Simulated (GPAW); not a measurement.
# Calculated records

## Cl/Au(110): simulated STM images

The cell holds 6 atoms: 5 Au and 1 Cl. Its edges and angles: a = 4.080 Å, b = 2.885 Å, c = 22.270 Å, α = 90.0°, β = 90.0°, γ = 90.0°. Vacuum lies along c.

```yaml
method: GPAW, PAW setups; slab in vacuum (and 1 further level or step)
program: GPAW 26.7.0
settings_of_one_run: mode pw, cutoff 400 eV, PBE, k mesh (8, 11), fermi-dirac smearing, smearing width 0.1 eV, nbands 160, dipole on, probe 5.8 Å, height 3 Å, STM (-0.5, 0.5) V
cost: 3 runs, 68 min in all on 1 thread of Arm Neoverse V1, shared host (the runs of this entry)
notes: The images are of Tersoff-Hamann type: an s-wave tip, no tip-sample forces, heights closer than in a microscope. The in-plane lattice was kept as typed, which isn’t the functional’s own and leaves some strain; spin-orbit coupling and temperature are left out.
work_function_upper_and_lower_face: 6.633 and 5.069 eV
dipole_along_the_normal: -0.102 e Å
corrugation_at_minus_0p5_v: 0.711 Å
corrugation_at_0p5_v: 0.700 Å
```

The tip height varies by 0.70 to 0.71 Å over the cell, much the same at every bias tried. Negative sample bias images filled states, positive bias empty ones. The two faces differ by 1.6 eV, the step that the slab's dipole makes (e p/(ε0 A) gives 1.6 eV), so the dipole layer is needed.

[Logs are printed without paths, hosts, clocks, repeated set-up lines and the standing remarks that a program may print on its own settings, such as how far it seeks lower states.]

[Hosts, paths, dates, database ids (printed as entryN), source tags and the programs' standing remarks are cut or masked in the printed files.]
